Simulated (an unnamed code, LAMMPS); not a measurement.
# Molecular dynamics of glassy 50P2O5-25K2O-25CaO (mol %) (76 atoms), part 2 of 3

How do the atoms of glassy 50P2O5-25K2O-25CaO (mol %) (76 atoms) move, and what local order do they keep?

unnamed code; Kohn-Sham DFT, LDA, PAW (set soft_2), plane waves.

The cell: 16 P, 8 K, 4 Ca and 48 O. The quench rate of 8 K/ps far exceeds what a furnace or splat quench reaches. The starting topology of bonds comes from the classical model. The Brillouin zone is sampled at Γ only, in a cell whose shortest periodic width is 10 Å.

So far: The structure; How the cell was made; Dynamics started at 300 K.

## (3) Dynamics started at 300 K (continued)

The trajectory, sampled:

```csv
time (fs),T (K),potential (meV/atom),conserved (meV/atom)
0.0,300,0.0,0.00
19.0,597,-39.5,-0.14
38.0,640,-50.1,-0.14
56.0,534,-44.6,-0.11
75.0,544,-53.0,-0.14
94.0,518,-55.3,-0.13
113.0,544,-65.9,-0.17
132.0,538,-72.7,-0.16
150.0,488,-73.4,-0.17
169.0,453,-76.2,-0.17
188.0,481,-86.6,-0.20
207.0,462,-90.6,-0.22
226.0,414,-90.6,-0.20
244.0,425,-97.6,-0.21
263.0,398,-99.8,-0.23
282.0,402,-105.2,-0.23
```

Mean square displacement from the first frame to the last: P 0.20 Å², K 0.79 Å², Ca 0.43 Å², O 0.51 Å².

Mean square displacement against time lag:

| time lag (fs) | Ca (Å²) | K (Å²) | O (Å²) | P (Å²) |
| --- | --- | --- | --- | --- |
| 1.0 | 3.8e-5 | 3.6e-5 | 7.1e-5 | 4.1e-5 |
| 12.0 | 0.00551 | 0.00520 | 0.00919 | 0.00505 |
| 18.0 | 0.0122 | 0.0116 | 0.0182 | 0.00945 |
| 30.0 | 0.0317 | 0.0311 | 0.0387 | 0.0170 |
| 41.0 | 0.0543 | 0.0552 | 0.0585 | 0.0215 |
| 53.0 | 0.0807 | 0.0855 | 0.0803 | 0.0258 |
| 59.0 | 0.0934 | 0.101 | 0.0921 | 0.0293 |
| 71.0 | 0.116 | 0.133 | 0.119 | 0.0393 |
| 82.0 | 0.132 | 0.161 | 0.145 | 0.0490 |
| 88.0 | 0.138 | 0.176 | 0.158 | 0.0534 |
| 100.0 | 0.147 | 0.203 | 0.183 | 0.0607 |
| 111.0 | 0.151 | 0.226 | 0.205 | 0.0673 |
| 123.0 | 0.155 | 0.251 | 0.230 | 0.0757 |
| 129.0 | 0.157 | 0.263 | 0.242 | 0.0801 |
| 141.0 | 0.163 | 0.287 | 0.263 | 0.0891 |

Over the second half of 282 fs the temperature averages 442 K, falling from about 483 to 396 K (means over the first and last quarter of that half). The conserved energy stays within 0.24 meV/atom, peak to peak. From first frame to last K has the largest mean square displacement, 0.79 Å² at the end; the farthest move is 1.51 Å. The mean temperature of 442 K lies well off the 300 K of the input, so the thermostat hasn't yet brought the run to equilibrium. The count of bonds goes from 126 in the first frame to 127 in the last, by one set of cutoffs: 14 pairs passed out of them and 15 came within. The run spans 0.28 ps, too short for its means to be equilibrium values.

## (4) Distances and neighbours late in the run

The g(r) is a mean over the second half; what follows it is taken at the last frame.

Density 2.56 g/cm³, 14.83 Å³ an atom.

Mean of 14 frames. g(r), total and by pair (bins of 0.2 Å):

| r (Å) | total | O-O | O-P | O-K | O-Ca | P-P | P-K |
| --- | --- | --- | --- | --- | --- | --- | --- |
| 1.40 | 1.24 | 0.00 | 4.64 | 0.00 | 0.00 | 0.00 | 0.00 |
| 1.60 | 2.60 | 0.00 | 9.82 | 0.00 | 0.00 | 0.00 | 0.00 |
| 1.80 | 0.27 | 0.00 | 1.01 | 0.00 | 0.00 | 0.00 | 0.00 |
| 2.00 | 0.06 | 0.00 | 0.13 | 0.00 | 0.39 | 0.00 | 0.00 |
| 2.20 | 0.33 | 0.06 | 0.00 | 0.02 | 4.61 | 0.00 | 0.00 |
| 2.40 | 1.18 | 2.12 | 0.00 | 0.93 | 3.12 | 0.00 | 0.00 |
| 2.60 | 1.85 | 3.86 | 0.00 | 2.08 | 0.52 | 0.00 | 0.00 |
| 2.80 | 0.71 | 0.72 | 0.15 | 2.54 | 0.26 | 0.55 | 0.00 |
| 3.00 | 0.83 | 0.91 | 0.33 | 0.75 | 0.43 | 4.46 | 0.65 |
| 3.20 | 0.82 | 0.85 | 0.69 | 0.80 | 0.50 | 1.43 | 1.12 |
| 3.40 | 0.91 | 0.71 | 1.18 | 0.85 | 0.23 | 0.05 | 1.69 |
| 3.60 | 0.97 | 0.69 | 1.21 | 0.90 | 0.58 | 0.00 | 1.80 |
| 3.80 | 1.02 | 0.75 | 1.45 | 0.68 | 1.06 | 0.34 | 2.17 |
| 4.00 | 1.19 | 0.77 | 1.74 | 1.06 | 1.24 | 0.59 | 2.34 |
| 4.20 | 1.12 | 0.93 | 1.36 | 1.08 | 1.38 | 0.92 | 1.57 |
| 4.40 | 1.09 | 1.08 | 1.00 | 1.33 | 1.34 | 1.52 | 0.64 |
| 4.60 | 1.12 | 1.21 | 0.78 | 1.15 | 1.98 | 1.55 | 1.04 |
| 4.80 | 1.03 | 1.10 | 0.71 | 1.27 | 1.13 | 1.72 | 1.08 |
| 5.00 | 0.96 | 1.21 | 0.70 | 1.06 | 0.87 | 0.74 | 0.68 |

Bonds by pair of elements; cutoffs follow the first minimum of g(r), held within bounds set by covalent radii, and pairs that aren't listed don't count as bonded:

```csv
pair A-B,cutoff (Å),bonds,mean length (Å),spread (Å),shortest (Å),B about A,A about B
O-P,2.11,65,1.56,0.089,1.44,1.35,4.06
O-K,3.15,42,2.71,0.187,2.37,0.875,5.25
O-Ca,2.88,20,2.3,0.127,2.07,0.417,5
```

How many atoms have how many bonded neighbours:

```
element  mean   2   3   4  5  6
     Ca     5   0   0   1  2  1
      K  5.25   0   0   1  4  3
      O  2.65  20  25   3  0  0
      P  4.06   0   0  15  1  0
```

Bond angles, per cent of each kind in bins of 5°:

| angle (°) | O-P-O | O-K-O | K-O-P | O-Ca-O | Ca-O-P |
| --- | --- | --- | --- | --- | --- |
| 45–50 | 0.0 | 1.1 | 0.0 | 0.0 | 0.0 |
| 50–55 | 0.0 | 5.5 | 0.0 | 0.0 | 0.0 |
| 55–60 | 0.0 | 3.3 | 0.0 | 0.0 | 0.0 |
| 60–65 | 0.0 | 3.3 | 0.0 | 0.0 | 0.0 |
| 65–70 | 0.0 | 8.8 | 0.0 | 4.9 | 0.0 |
| 70–75 | 0.0 | 4.4 | 0.0 | 2.4 | 0.0 |
| 75–80 | 0.0 | 8.8 | 0.0 | 12.2 | 0.0 |
| 80–85 | 1.0 | 2.2 | 2.2 | 14.6 | 0.0 |
| 85–90 | 1.0 | 1.1 | 4.3 | 7.3 | 4.8 |
| 90–95 | 4.0 | 4.4 | 13.0 | 7.3 | 0.0 |
| 95–100 | 5.0 | 6.6 | 8.7 | 4.9 | 0.0 |
| 100–105 | 19.0 | 6.6 | 10.9 | 2.4 | 4.8 |
| 105–110 | 28.0 | 7.7 | 6.5 | 4.9 | 0.0 |
| 110–115 | 25.0 | 4.4 | 2.2 | 4.9 | 4.8 |
| 115–120 | 9.0 | 6.6 | 8.7 | 9.8 | 4.8 |
| 120–125 | 7.0 | 7.7 | 4.3 | 7.3 | 9.5 |
| 125–130 | 0.0 | 4.4 | 6.5 | 2.4 | 0.0 |
| 130–135 | 0.0 | 2.2 | 13.0 | 0.0 | 14.3 |
| 135–140 | 0.0 | 3.3 | 6.5 | 0.0 | 33.3 |
| 140–145 | 0.0 | 0.0 | 4.3 | 4.9 | 9.5 |
| 145–150 | 0.0 | 1.1 | 2.2 | 0.0 | 0.0 |
| 150–155 | 0.0 | 1.1 | 2.2 | 4.9 | 4.8 |
| 155–160 | 0.0 | 1.1 | 2.2 | 2.4 | 0.0 |
| 160–165 | 0.0 | 1.1 | 2.2 | 0.0 | 9.5 |
| 165–170 | 1.0 | 1.1 | 0.0 | 0.0 | 0.0 |
| 170–175 | 0.0 | 2.2 | 0.0 | 2.4 | 0.0 |

Bond angles (no mean is given where the spread exceeds 20°):

```
 angle  count  mean (°)  spread (°)
 O-P-O    100       109          10
 O-K-O     91         -           -
 K-O-P     46         -           -
O-Ca-O     41         -           -
Ca-O-P     21       133        17.3
```

Oxygen atoms by the number of network formers (Si, P, Ge, B, Al, As, Ga) bound to them:

```
network formers bound to O  O atoms  per cent
                         0        0         0
                         1       31      64.6
                         2       17      35.4
```

Network units: each former by its oxygen neighbours and how many of them bridge to another former:

```
former  O neighbours  bridging O  atoms
     P             4           1      6
     P             4           2      3
     P             4           3      6
     P             5           4      1
```

Bond length by coordination (bonds to H left out):

```csv
element,coordination,atoms,mean bond length (Å)
Ca,4,1,2.25
Ca,5,2,2.29
Ca,6,1,2.35
K,4,1,2.74
K,5,4,2.71
K,6,3,2.71
O,2,20,1.77
O,3,25,2.16
O,4,3,2.42
P,4,15,1.55
P,5,1,1.65
```

Rings of the network by King's shortest-path rule, up to 12 atoms, one path for each pair of neighbours; H, halogens, alkali and alkaline-earth atoms are left out, and the last column divides by all other atoms, bonded or not:

```csv
ring size (atoms),rings,per network atom
12,1,0.016
```

By these cutoffs 50 % of Ca atoms have 5, 50 % of K atoms have 5, 52 % of O atoms have 3 and 94 % of P atoms have 4 bonded neighbours. The O-P-O angle averages 109° with a spread of 10°. 35 % of the oxygens bridge two formers (P) and 65 % are non-bridging. All rings counted have 12 atoms.

## (5) Single point at the last frame

The last frame is solved once more, with the analyses that the dynamics left out.

The input, input.yaml:

```yaml
crystal:
  lattice:
    - [10.40673, 0.0, 0.0]
    - [0.0, 10.40673, 0.0]
    - [0.0, 0.0, 10.40673]
  atoms:
    - { symbol: P, position: [0.48239, 0.93059, 0.44844] }
    - { symbol: P, position: [0.92428, 0.14573, 0.94934] }
    - { symbol: P, position: [0.6349, 0.30994, 0.25389] }
    - { symbol: P, position: [0.05663, 0.12607, 0.69815] }
    - { symbol: P, position: [0.27873, 0.06476, 0.13196] }
    - { symbol: P, position: [0.21426, 0.37047, 0.44826] }
    - { symbol: P, position: [0.6913, 0.56503, 0.34795] }
    - { symbol: P, position: [0.53932, 0.41974, 0.99557] }
    - { symbol: P, position: [0.75835, 0.0015, 0.46796] }
    - { symbol: P, position: [0.56357, 0.06939, 0.10665] }
    - { symbol: P, position: [0.38483, 0.81157, 0.68818] }
    - { symbol: P, position: [0.01076, 0.54279, 0.77406] }
    - { symbol: P, position: [0.90534, 0.67876, 0.19821] }
    - { symbol: P, position: [0.79105, 0.37628, 0.84846] }
    - { symbol: P, position: [0.7797, 0.90899, 0.04282] }
    - { symbol: P, position: [0.45536, 0.22259, 0.48093] }
    - { symbol: K, position: [0.18308, 0.76529, 0.9181] }
    - { symbol: K, position: [0.65709, 0.11544, 0.7354] }
    - { symbol: K, position: [0.95399, 0.1813, 0.27655] }
    - { symbol: K, position: [0.67294, 0.67385, 0.65024] }
    - { symbol: K, position: [0.15325, 0.38863, 0.11263] }
    - { symbol: K, position: [0.42657, 0.65635, 0.24315] }
    - { symbol: K, position: [0.12695, 0.63145, 0.50552] }
    - { symbol: K, position: [0.14402, 0.93508, 0.40211] }
    - { symbol: Ca, position: [0.37047, 0.1171, 0.85601] }
    - { symbol: Ca, position: [0.34111, 0.47859, 0.75589] }
    - { symbol: Ca, position: [0.87428, 0.34299, 0.53719] }
    - { symbol: Ca, position: [0.91179, 0.88085, 0.7286] }
    - { symbol: O, position: [0.56139, 0.33349, 0.11349] }
    - { symbol: O, position: [0.9629, 0.23302, 0.69667] }
    - { symbol: O, position: [0.5568, 0.24546, 0.37444] }
    - { symbol: O, position: [0.8117, 0.22856, 0.89715] }
    - { symbol: O, position: [0.97836, 0.68617, 0.78087] }
    - { symbol: O, position: [0.77887, 0.58673, 0.21206] }
    - { symbol: O, position: [0.38409, 0.89806, 0.80529] }
    - { symbol: O, position: [0.77484, 0.32287, 0.27431] }
    - { symbol: O, position: [0.48102, 0.54646, 0.02274] }
    - { symbol: O, position: [0.09107, 0.29668, 0.46411] }
    - { symbol: O, position: [0.74435, 0.36726, 0.71859] }
    - { symbol: O, position: [0.29968, 0.17437, 0.03256] }
    - { symbol: O, position: [0.14634, 0.51436, 0.82046] }
    - { symbol: O, position: [0.38527, 0.86494, 0.36645] }
    - { symbol: O, position: [0.49651, 0.87261, 0.59157] }
    - { symbol: O, position: [0.91575, 0.45661, 0.86458] }
    - { symbol: O, position: [0.43799, 0.07037, 0.48982] }
    - { symbol: O, position: [0.02975, 0.01736, 0.60761] }
    - { symbol: O, position: [0.61145, 0.68247, 0.37427] }
    - { symbol: O, position: [0.22193, 0.94412, 0.0838] }
    - { symbol: O, position: [0.64832, 0.15208, 0.19628] }
    - { symbol: O, position: [0.85756, 0.98662, 0.36328] }
    - { symbol: O, position: [0.26255, 0.8157, 0.61328] }
    - { symbol: O, position: [0.20547, 0.12154, 0.2371] }
    - { symbol: O, position: [0.83327, 0.81869, 0.13991] }
    - { symbol: O, position: [0.25809, 0.43781, 0.56822] }
    - { symbol: O, position: [0.42656, 0.67449, 0.71589] }
    - { symbol: O, position: [0.76716, 0.8766, 0.90412] }
    - { symbol: O, position: [0.9768, 0.50621, 0.63745] }
    - { symbol: O, position: [0.23448, 0.45828, 0.33821] }
    - { symbol: O, position: [0.73989, 0.1417, 0.51127] }
    - { symbol: O, position: [0.96702, 0.70573, 0.32381] }
    - { symbol: O, position: [0.64086, 0.9378, 0.10011] }
    - { symbol: O, position: [0.58922, 0.45921, 0.30384] }
    - { symbol: O, position: [0.33264, 0.26294, 0.41347] }
    - { symbol: O, position: [0.48019, 0.26674, 0.6154] }
    - { symbol: O, position: [0.98044, 0.63694, 0.083] }
    - { symbol: O, position: [0.55885, 0.10961, 0.96916] }
    - { symbol: O, position: [0.46688, 0.34532, 0.89202] }
    - { symbol: O, position: [0.7728, 0.52375, 0.46069] }
    - { symbol: O, position: [0.43436, 0.04281, 0.16484] }
    - { symbol: O, position: [0.61734, 0.9575, 0.39896] }
    - { symbol: O, position: [0.19212, 0.15239, 0.73252] }
    - { symbol: O, position: [0.76711, 0.91875, 0.58982] }
    - { symbol: O, position: [0.8532, 0.04602, 0.05297] }
    - { symbol: O, position: [0.68759, 0.43191, 0.93406] }
    - { symbol: O, position: [0.01779, 0.21972, 0.02427] }
    - { symbol: O, position: [0.98549, 0.05862, 0.85242] }
kpoints:
  mp_grid: { grid: [1, 1, 1] }
hamiltonian:
  xc: lda
scf:
  occupations: { method: fixed }
output:
  forces: true
  stress: true
  populations: true
  dos:
    method: { smearing: { sigma: 0.1 } }
    de: 0.1
    projected: { site_lists: { Ca: [Ca], K: [K], O: [O], P: [P] } }
  eigenvalues: true
  write_density: true
  write_potential: true
  volumetric_format: npy
```

The run is started by

```bash
$ dft run input.yaml --threads 4 --pin off --max-ram 8192MiB --backend cpu --events-out ev --progress --plain --runs-dir out
```

The log of the run:

```text
[...]
Crystal: 76 atoms, lattice volume = 1127.049 Å³
Basis set: ecut = 420 eV, 22119 PW (Γ)
Bands: 316, of which v1, the nominal top of the filled ones, is band 240 counted from 1 (239 counted from 0)
Symmetry: 1 space group operations
[...]
k-points: 1
[...]
SCF iter   1: F=—  HF=-57380.763026 eV  |F-HF|=—  |Δ(HF+E_count)|=         —  Δρ=1.22e-2  dr2=1.45e0  ethr=1.77e-3  ⟨swp⟩=7.0  Hψ=1248  notcnv=0  defer=74
[...]
SCF iter  10: F=-57380.332475 eV  HF=-57380.332474 eV  |F-HF|=1.59e-8  |Δ(HF+E_count)|=   6.22e-8  Δρ=2.41e-6  dr2=7.20e-8  ethr=2.08e-11  ⟨swp⟩=33.0  Hψ=3980  notcnv=0
SCF 1 converged in 10 iterations: F = -57380.332475 eV  dr2 = 7.20e-8
[...]
SCF converged after 10 iterations
Free energy (F): -57380.332475 eV
[...]
Internal energy: -57380.332475 eV  (E = F + TS)
E sigma→0 (E₀):  -57380.332475 eV
Fermi energy:    3.729279 eV
[...]
--- Forces (eV/Å), atoms counted from 1 ---
  atom   1  P     -1.37736296    -0.39719847     1.31762251
  atom   2  P      1.04992174    -0.30969928     3.81561476
  atom   3  P     -0.31986585    -0.60040647     0.58921523
  atom   4  P      0.40529591     0.56875168    -0.01700430
  atom   5  P     -0.84580214     2.44554730    -2.26593553
  atom   6  P      1.27941811    -0.78435424     0.24798037
  atom   7  P      0.58367996     1.08231970     0.42933808
  atom   8  P     -1.18824070    -0.22241101    -2.25524421
  atom   9  P      1.20335742     1.65503494    -0.62282345
  atom  10  P      1.62728695     0.72296769    -1.69146735
  atom  11  P     -1.00324805     0.40923204    -0.32571309
  atom  12  P      0.16261795     0.69609838    -2.25611861
  atom  13  P      0.26304890    -0.41882967    -0.99277575
  atom  14  P      1.13287401    -0.35184017    -0.00403243
[...]
atom  75  O     -0.81684615     0.16426528    -0.10109248
  atom  76  O      0.23348572    -1.68940519    -2.05567805
  max |Σ_I F_I| component: 2.12e-5 eV/Å
--- Stress (GPa, compression-positive) ---
       -1.199092      -1.786236       0.359805
       -1.786236      -1.261921       0.626669
        0.359805       0.626669      -1.048143
  P = ⅓ Tr σ = -1.1697 GPa (-11.697 kbar)
--- Band table (eV) ---
[...]
--- Löwdin populations: 76 sites ---
  site symbol       q [e]
     0      P      2.8416
     1      P      2.8363
     2      P      2.8747
[...]
75      O      6.7963
  spilling = 0.016014 (of n_electrons = 480.000000)
```

The job ended after 16 s (4 threads of Arm Neoverse V1, shared host; peak memory 1.2 GiB; 62 s of CPU time).

Numbers from this run:

| Item | Value |
| --- | --- |
| free energy | -57380.3325 eV |
| free energy per atom | -755.0044 eV/atom |
| SCF cycles | 10 |
| pressure | -1.17 GPa |
| r.m.s. force component | 0.8096 eV/Å |
| longest force | 3.97 eV/Å |
| Fermi energy | 3.729 eV |
| gap (highest filled to lowest empty level) | 3.409 eV |
| spilling of the projection | 0.01601 |

Neighbours are counted within 2.11 Å (O-P), 3.15 Å (O-K), 2.88 Å (O-Ca), the cutoffs taken from the dynamics.

Length of the force by element and coordination:

```csv
element,coordination,atoms,mean length of the force (eV/Å),spread,least,most
Ca,all,4,0.655,0.226,0.337,0.926
Ca,4,1,0.926,0,0.926,0.926
Ca,5,2,0.679,0.119,0.561,0.798
Ca,6,1,0.337,0,0.337,0.337
K,all,8,0.531,0.262,0.193,0.959
K,4,1,0.335,0,0.335,0.335
K,5,4,0.615,0.182,0.430,0.798
K,6,3,0.486,0.338,0.193,0.959
O,all,48,1.11,0.587,0.193,2.73
O,2,20,1.10,0.549,0.441,2.33
O,3,25,1.04,0.524,0.193,2.67
O,4,3,1.81,0.831,0.714,2.73
P,all,16,1.86,0.905,0.699,3.97
P,4,15,1.93,0.898,0.699,3.97
P,5,1,0.9,0,0.9,0.9
```

(Continued in part 3 of 3.)

[Logs are printed without paths, hosts, clocks, repeated set-up lines and the standing remarks that a program may print on its own settings, such as how far it seeks lower states.]

[Hosts, paths, dates, database ids (printed as entryN), source tags and the programs' standing remarks are cut or masked in the printed files.]
